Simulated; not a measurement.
Entries from a set of simulations; values are calculated unless marked as measured.

**The stack of 2H-WS2 under 2H-MoS2, shifted by two thirds of the diagonal under a gate**

The cell holds 6 atoms: 4 S, 1 W and 1 Mo. Its edges and angles: a = 3.156 Å, b = 3.156 Å, c = 48.880 Å, α = 90.0°, β = 90.0°, γ = 120.0°. Regions: layer 1: 2H-WS2, 3 atoms (2 S and 1 W); layer 2: 2H-MoS2, 3 atoms (2 S and 1 Mo). Vacuum lies along c.

```xyz
6
Lattice="3.1558 0.0000 0.0000 -1.5779 2.7330 0.0000 0.0000 0.0000 48.8801" Properties=species:S:1:pos:R:3
S     0.0000    1.8220   19.8500
W     0.0000    0.0000   21.4268
S     0.0000    1.8220   23.0013
S     0.0000    0.0000   25.9006
Mo    1.5779    0.9110   27.4633
S     0.0000    0.0000   29.0301
```

```yaml
method: plane-wave DFT, PBE-D3(BJ), built-in PAW (and 1 further level or step)
program: unnamed code
settings_of_one_run: cutoff 420 eV, 54×54×1 k-mesh, Fermi-Dirac occupations, smearing width 0.02585 eV, 2 layers, stack of 2H-WS2 under 2H-MoS2, shifted by two thirds of the diagonal, gates one, above, added electrons 0, PAW set soft 2, distance from the layer to a gate 6 Å
cost: 11 runs, 23 min in all on 8 threads of Arm Neoverse V2, shared host (the runs of this entry)
notes: The program’s warnings: xc potential rough in thin density. Spin-orbit coupling is left out, which matters for the bands of elements this heavy.
gap_with_uncharged_gates: 1.20 eV
gate_voltage_at_6x1e13_holes_per_cm2: -6.39 V
gate_voltage_at_11x1e13_electrons_per_cm2: +10.17 V
total_capacitance_near_9x1e13_electrons_per_cm2: 1.94 µF/cm²
```

Putting 11×10¹³ electrons per cm² on the layer takes +10.17 V on the gate; how far the Fermi level moves against the bands is taken for single layers without spin and with an even electron count alone. Between the first holes and the first electrons the voltage runs over 4.05 V: the drop across the plates for that charge, plus the way of the Fermi level through the region of the 1.20 eV gap. The zero of the voltage lies where the smearing puts the uncharged Fermi level.

[Logs are printed without paths, hosts, clocks, repeated set-up lines and the standing remarks that a program may print on its own settings, such as how far it seeks lower states.]

[Hosts, paths, dates, database ids (printed as entryN), source tags and the programs' standing remarks are cut or masked in the printed files.]

[Maps of the electrostatic potential energy from the program leave out the sawtooth potential of an applied field or a dipole correction, so their vacuum need not be flat; planar profiles and work functions include it.]
